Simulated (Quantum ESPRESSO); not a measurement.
# 1T-BiTeBr, 1 layer, stepped through the field along the normal, part 2 of 4

Wanted: a table for 1T-BiTeBr, 1 layer against the field along the normal, and what can be fitted to it.

Quantum ESPRESSO 7.5; plane-wave DFT, PBE, GBRV ultrasoft pseudopotentials.

So far. Step 2 (Relaxing cell and ions of the reference):  The last row is no step: it is a fresh SCF in the final cell with a new plane-wave basis, -0 meV from the row before.

## Step 3: Ground state, 0 V/Å

The self-consistent run of this member.

Level of this step: plane-wave DFT, PBE, GBRV ultrasoft pseudopotentials (Quantum ESPRESSO 7.5).

m0.scf.in

```
&control
  prefix = 'm0.scf'
  outdir = './out'
  pseudo_dir = './pseudo'
  calculation = 'scf'
  tprnfor = .true.
  tefield = .true.
  dipfield = .true.
/
&system
  ibrav = 0
  nat = 3
  ntyp = 3
  ecutwfc = 40
  ecutrho = 200
  occupations = 'smearing'
  smearing = 'fd'
  degauss = 0.002
  edir = 3
  emaxpos = 0.97
  eopreg = 0.04
  eamp = 0.0
  nbnd = 20
/
&electrons
  conv_thr = 1e-09
  mixing_beta = 0.4
  electron_maxstep = 120
  mixing_mode = 'plain'
/
ATOMIC_SPECIES
  Br  79.9040  br_pbe_v1.4.uspp.F.UPF
  Bi  208.9804  bi_pbe_v1.uspp.F.UPF
  Te  127.6000  te_pbe_v1.uspp.F.UPF
CELL_PARAMETERS angstrom
  4.27206169500000 0.00000000000000 0.00000000000000
  -2.13603084800000 3.69971395500000 0.00000000000000
  0.00000000000000 0.00000000000000 20.11082310000000
ATOMIC_POSITIONS crystal
  Br  0.666666666700 0.333333333300 0.408191970500
  Bi  0.000000000000 0.000000000000 0.499600689300
  Te  0.333333333300 0.666666666700 0.587668201900
K_POINTS automatic
  6 6 1 0 0 0
```

Started as:

```console
OMP_NUM_THREADS=1 mpirun -n 4 pw.x -nk 2 -in m0.scf.in > m0.scf.out
```

What it wrote:

```text
[banner, memory and clock lines left out]
Program PWSCF v.7.5 starts
[citation notice left out]

[...]
bravais-lattice index     =            0
     lattice parameter (alat)  =       8.0730  a.u.
     unit-cell volume          =    2145.0238 (a.u.)^3
     number of atoms/cell      =            3
     number of atomic types    =            3
     number of electrons       =        28.00
     number of Kohn-Sham states=           20
     kinetic-energy cutoff     =      40.0000  Ry
     charge density cutoff     =     200.0000  Ry
     scf convergence threshold =      1.0E-09
     mixing beta               =       0.4000
     number of iterations used =            8  plain     mixing
     Exchange-correlation= SLA  PW   PBE  PBE
                           (   1   4   3   4   0   0   0)

[...]
PseudoPot. # 1 for Br read from file:
     ./pseudo/br_pbe_v1.4.uspp.F.UPF
     Pseudo is Ultrasoft + core correction, Zval =  7.0
     Generated by new atomic code, or converted to UPF format
     Using radial grid of  879 points,  6 beta functions with:
                l(1) =   0
                l(2) =   0
                l(3) =   1
                l(4) =   1
                l(5) =   2
                l(6) =   2
     Q(r) pseudized with  8 coefficients,  rinner =    1.100   1.100   1.100
                                                       1.100   1.100

     PseudoPot. # 2 for Bi read from file:
     ./pseudo/bi_pbe_v1.uspp.F.UPF
     Pseudo is Ultrasoft + core correction, Zval = 15.0
     Generated by new atomic code, or converted to UPF format
     Using radial grid of  899 points,  6 beta functions with:
                l(1) =   0
                l(2) =   0
                l(3) =   1
                l(4) =   1
                l(5) =   2
                l(6) =   2
     Q(r) pseudized with  6 coefficients,  rinner =    1.000   1.000   1.000
                                                       1.000   1.000

     PseudoPot. # 3 for Te read from file:
     ./pseudo/te_pbe_v1.uspp.F.UPF
     Pseudo is Ultrasoft + core correction, Zval =  6.0
     Generated by new atomic code, or converted to UPF format
     Using radial grid of  891 points,  5 beta functions with:
                l(1) =   0
                l(2) =   0
                l(3) =   1
                l(4) =   1
                l(5) =   2
     Q(r) pseudized with  6 coefficients,  rinner =    1.800   1.800   1.800
                                                       1.800   1.800

     atomic species   valence    mass     pseudopotential
     Br                7.00    79.90400     Br( 1.00)
     Bi               15.00   208.98040     Bi( 1.00)
     Te                6.00   127.60000     Te( 1.00)

     No symmetry found

[...]
number of k points=    20  Fermi-Dirac smearing, width (Ry)=  0.0020
[...]
Dense  grid:   102639 G-vectors     FFT dimensions: (  40,  40, 180)

     Smooth grid:    73269 G-vectors     FFT dimensions: (  36,  36, 160)

     Check: negative core charge=   -0.000003

     Initial potential from superposition of free atoms

     starting charge      26.9997, renormalised to      28.0000

     negative rho (up, down):  4.773E-02 0.000E+00

     Adding external electric field

     Computed dipole along edir(3) :
        Dipole                0.1576 Ry au,          0.4006 Debye
        Dipole field          0.0009 Ry au,

        Potential amp.       -0.0674 Ry
        Total length         36.4838 bohr

     Starting wfcs are   17 randomized atomic wfcs +    3 random wfcs

     per-process dynamical memory:    53.2 Mb

     Self-consistent Calculation

     iteration #  1     ecut=    40.00 Ry     beta= 0.40
     Davidson diagonalization with overlap
     ethr =  1.00E-02,  avg # of iterations =  8.1

     negative rho (up, down):  4.551E-02 0.000E+00

     Adding external electric field

     Computed dipole along edir(3) :
        Dipole               -0.4703 Ry au,         -1.1954 Debye
        Dipole field         -0.0028 Ry au,

        Potential amp.        0.2010 Ry
        Total length         36.4838 bohr

     total energy              =    -258.64585011 Ry
     estimated scf accuracy    <       0.36405036 Ry

     iteration #  2     ecut=    40.00 Ry     beta= 0.40
[...]
negative rho (up, down):  4.581E-02 0.000E+00

[...]
Dipole                0.3445 Ry au,          0.8757 Debye
[...]
total energy              =    -258.57581370 Ry
     estimated scf accuracy    <       1.15102424 Ry

     iteration #  3     ecut=    40.00 Ry     beta= 0.40
[...]
negative rho (up, down):  4.580E-02 0.000E+00

[...]
Dipole                0.0847 Ry au,          0.2154 Debye
[...]
total energy              =    -258.70924445 Ry
     estimated scf accuracy    <       0.18499027 Ry

     iteration #  4     ecut=    40.00 Ry     beta= 0.40
[...]
negative rho (up, down):  4.579E-02 0.000E+00

[...]
Dipole                0.1233 Ry au,          0.3134 Debye
[...]
total energy              =    -258.72613864 Ry
     estimated scf accuracy    <       0.00855277 Ry

     iteration #  5     ecut=    40.00 Ry     beta= 0.40
[...]
negative rho (up, down):  4.603E-02 0.000E+00

[...]
Dipole                0.1411 Ry au,          0.3587 Debye
[...]
total energy              =    -258.72716638 Ry
     estimated scf accuracy    <       0.00083346 Ry

     iteration #  6     ecut=    40.00 Ry     beta= 0.40
[...]
negative rho (up, down):  4.606E-02 0.000E+00

[...]
Dipole                0.1291 Ry au,          0.3280 Debye
[...]
total energy              =    -258.72727141 Ry
     estimated scf accuracy    <       0.00034679 Ry

[...]
iteration #  9     ecut=    40.00 Ry     beta= 0.40
[...]
negative rho (up, down):  4.605E-02 0.000E+00

[...]
Dipole                0.1321 Ry au,          0.3359 Debye
[...]
total energy              =    -258.72734754 Ry
     estimated scf accuracy    <       0.00000019 Ry

     iteration # 10     ecut=    40.00 Ry     beta= 0.40
[...]
negative rho (up, down):  4.605E-02 0.000E+00

[...]
Dipole                0.1319 Ry au,          0.3353 Debye
[...]
total energy              =    -258.72734763 Ry
     estimated scf accuracy    <       0.00000020 Ry

     iteration # 11     ecut=    40.00 Ry     beta= 0.40
[...]
negative rho (up, down):  4.605E-02 0.000E+00

[...]
Dipole                0.1319 Ry au,          0.3352 Debye
[...]
total energy              =    -258.72734765 Ry
     estimated scf accuracy    <          2.5E-09 Ry

     iteration # 12     ecut=    40.00 Ry     beta= 0.40
[...]
negative rho (up, down):  4.604E-02 0.000E+00

[...]
Dipole                0.1319 Ry au,          0.3353 Debye
[...]
End of self-consistent calculation

          k = 0.0000 0.0000 0.0000 (  9131 PWs)   bands (ev):

   -24.8047 -24.8047 -24.7945 -24.7884 -24.7884 -16.5555 -14.0837 -10.4302
    -4.1860  -3.9431  -3.9431  -2.8518  -2.6059  -2.6059  -0.7185   0.2089
     0.2089   2.7167   3.4359   3.7232

          k = 0.0000 0.1925 0.0000 (  9124 PWs)   bands (ev):

   -24.8065 -24.8002 -24.7921 -24.7911 -24.7890 -16.4627 -13.8996 -10.5994
    -4.7972  -4.2949  -4.1896  -3.5296  -2.8087  -2.4830  -0.2248   0.5781
     0.6793   3.0269   3.6809   4.0517

[...]
the Fermi energy is    -1.6186 ev

!    total energy              =    -258.72734765 Ry
     estimated scf accuracy    <          1.3E-10 Ry
     smearing contrib. (-TS)   =      -0.00000000 Ry
     internal energy E=F+TS    =    -258.72734765 Ry

     The total energy is F=E-TS. E is the sum of the following terms:
     one-electron contribution =    -713.57969444 Ry
     hartree contribution      =     362.43316940 Ry
     xc contribution           =    -105.14639287 Ry
     ewald contribution        =     197.56546833 Ry
     electric field correction =       0.00010194 Ry

     convergence has been achieved in  12 iterations

     negative rho (up, down):  4.604E-02 0.000E+00

     Forces acting on atoms (cartesian axes, Ry/au):

     atom    1 type  1   force =    -0.00000011   -0.00000006   -0.00283716
     atom    2 type  2   force =     0.00000017    0.00000024   -0.00050804
     atom    3 type  3   force =    -0.00000006   -0.00000018    0.00334520

     Total force =     0.004416     Total SCF correction =     0.000018

[...]
```

Wall time 33 s (4 MPI ranks of Arm Neoverse V1, shared host); peak memory 0.62 GiB; 2.2 min of CPU time.

Read from the output:

* free energy: -3520.1649 eV
* Fermi energy: -1.619 eV
* dipole along the normal: 0.06981 e·Å
* valence top, on the run's zero: -2.483 eV
* conduction bottom, on the run's zero: -0.7185 eV
* gap by band count: 1.765 eV

## Step 4: Electrostatic potential, 0 V/Å

plot_num = 11 writes the bare and Hartree potential, from which vacuum levels or, in a crystal, the mean potential are read.

m0.pot.in

```
&inputpp
  prefix = 'm0.scf'
  outdir = './out'
  filplot = 'm0.pot.dat'
  plot_num = 11
/
```

Started as:

```console
OMP_NUM_THREADS=1 mpirun -n 4 pp.x -in m0.pot.in > m0.pot.out
```

What it wrote:

```text
[banner, memory and clock lines left out]
Program POST-PROC v.7.5 starts

          URL

     ./out/m0.scf.save/

     IMPORTANT: XC functional enforced from input :
     Exchange-correlation= PBE
                           (   1   4   3   4   0   0   0)
     Any further DFT definition will be discarded
     Please, verify this is what you really want

     Check: negative core charge=   -0.000003

     negative rho (up, down):  4.604E-02 0.000E+00

     Adding external electric field

     Computed dipole along edir(3) :
        Dipole                0.1319 Ry au,          0.3353 Debye
        Dipole field          0.0008 Ry au,

        Potential amp.       -0.0564 Ry
        Total length         36.4838 bohr

     Calling punch_plot, plot_num =  11

     Adding external electric field

     Computed dipole along edir(3) :
        Dipole                0.1319 Ry au,          0.3353 Debye
        Dipole field          0.0008 Ry au,

        Potential amp.       -0.0564 Ry
        Total length         36.4838 bohr

     Writing data to file  m0.pot.dat
     Message from routine chdens:
     namelist plot not found or invalid, exiting
```

Elapsed: 1.3 s, on 4 MPI ranks; peak memory 0.12 GiB.

This step gave:

| Item | Value |
| --- | --- |
| slope of the potential above | 6.37e-5 eV/Å |
| upper vacuum line continued to the top atoms, over the valence top | 5.746 eV |
| slope of the potential below | 6.17e-6 eV/Å |
| lower vacuum line continued to the bottom atoms, over the valence top | 6.545 eV |
| vacuum level at the upper face over the valence top of the mesh | 5.746 eV |
| vacuum level at the lower face over the valence top of the mesh | 6.545 eV |

Electrostatic potential energy of an electron, with the sawtooth; zero at the highest filled level of the SCF mesh. Potential energy, planar mean against z:

| z (Å) | potential energy, planar mean (eV) |
| --- | --- |
| 0.0 | 6.35 |
| 0.5 | 6.55 |
| 1.0 | 6.55 |
| 1.5 | 6.55 |
| 2.0 | 6.55 |
| 2.5 | 6.55 |
| 3.0 | 6.55 |
| 3.5 | 6.55 |
| 4.0 | 6.55 |
| 4.5 | 6.54 |
| 5.0 | 6.54 |
| 5.5 | 6.54 |
| 6.0 | 6.51 |
| 6.5 | 6.39 |
| 7.0 | 5.76 |
| 7.5 | 2.86 |
| 8.0 | 6.36 |
| 8.5 | 4.05 |
| 9.0 | -0.0601 |
| 9.5 | -5.17 |
| 10.0 | -11.5 |
| 10.5 | -7.48 |
| 11.0 | -0.371 |
| 11.5 | 12.7 |
| 12.0 | 15.9 |
| 12.5 | 5.43 |
| 13.0 | 4.06 |
| 13.5 | 5.33 |
| 14.0 | 5.64 |
| 14.5 | 5.72 |
| 15.0 | 5.74 |
| 15.5 | 5.74 |
| 16.0 | 5.75 |
| 16.5 | 5.75 |
| 17.0 | 5.75 |
| 17.5 | 5.75 |
| 18.0 | 5.75 |
| 18.5 | 5.75 |
| 19.0 | 5.75 |
| 19.5 | 5.77 |

(Part 2 of 4 ends here.)

[Logs are printed without paths, hosts, clocks, repeated set-up lines and the standing remarks that a program may print on its own settings, such as how far it seeks lower states.]

[Hosts, paths, dates, database ids (printed as entryN), source tags and the programs' standing remarks are cut or masked in the printed files.]

[Maps of the electrostatic potential energy from the unnamed code leave out the sawtooth potential of an applied field or a dipole correction, so their vacuum need not be flat; planar profiles and work functions include it.]
